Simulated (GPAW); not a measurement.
# Calculated records

**1T-SiSSe monolayer: simulated STM images**

The cell holds 3 atoms: 1 Se, 1 Si and 1 S. Cell: a = 3.410 Å, b = 3.410 Å, c = 18.762 Å, α = 90.0°, β = 90.0°, γ = 120.0°. Vacuum lies along c.

```
Se Si S
1.0
     3.40961    0.00000    0.00000
    -1.70481    2.95282    0.00000
     0.00000    0.00000   18.76170
Se Si S
1 1 1
Direct
  0.66667 0.33333 0.42640
  0.00000 0.00000 0.50404
  0.33333 0.66667 0.57360
```

* method: GPAW, PAW setups; slab in vacuum (and 1 further level or step)
* program: GPAW 26.7.0
* settings of one run: mode pw, cutoff 400 eV, PBE, k mesh (9, 9), fermi-dirac smearing, smearing width 0.05 eV, nbands 200, dipole on, probe 5.8 Å, height 4 Å, vac 8 Å, STM (-0.5, 0.5) V
* cost: 3 runs, 2.6 min in all on 1 thread of Intel Xeon Platinum 8488C (Sapphire Rapids), shared host (the runs of this entry)
* notes: The levels nearest the Fermi level on the mesh lie 0.766 eV apart, so the slab is gapped there: the smearing puts the Fermi level inside the gap, and from either face the ionisation energy is the work function plus 0.39 eV. Both are Kohn-Sham levels on the mesh, and semilocal gaps are too small, so the affinity tends to come out too large and the ionisation energy too small. The images are of Tersoff-Hamann type: an s-wave tip, no tip-sample forces, heights closer than in a microscope. The relaxation of atoms and cell ran in a fully periodic cell without the dipole layer, so the atoms of this polar layer felt a small spurious field. The layer’s cell and atoms come from the relaxation; spin-orbit coupling and temperature are left out.
* work function, upper and lower face (Fermi level placed in the gap by the smearing): 5.631 and 5.293 eV
* ionisation energy from the upper face (highest filled level on the mesh): 6.02 eV
* electron affinity from the upper face (lowest empty Kohn-Sham level on the mesh): 5.25 eV
* dipole along the normal: -0.0187 e Å
* corrugation at 0.5 V: 0.686 Å

At 0.5 V the tip height varies by 0.69 Å over the cell. Negative sample bias images filled states, positive bias empty ones. The two faces differ by 0.34 eV, the step that the slab's dipole makes (e p/(ε0 A) gives 0.34 eV), so the dipole layer is needed.

[Logs are printed without paths, hosts, clocks, repeated set-up lines and the standing remarks that a program may print on its own settings, such as how far it seeks lower states.]

[Hosts, paths, dates, database ids (printed as entryN), source tags and the programs' standing remarks are cut or masked in the printed files.]
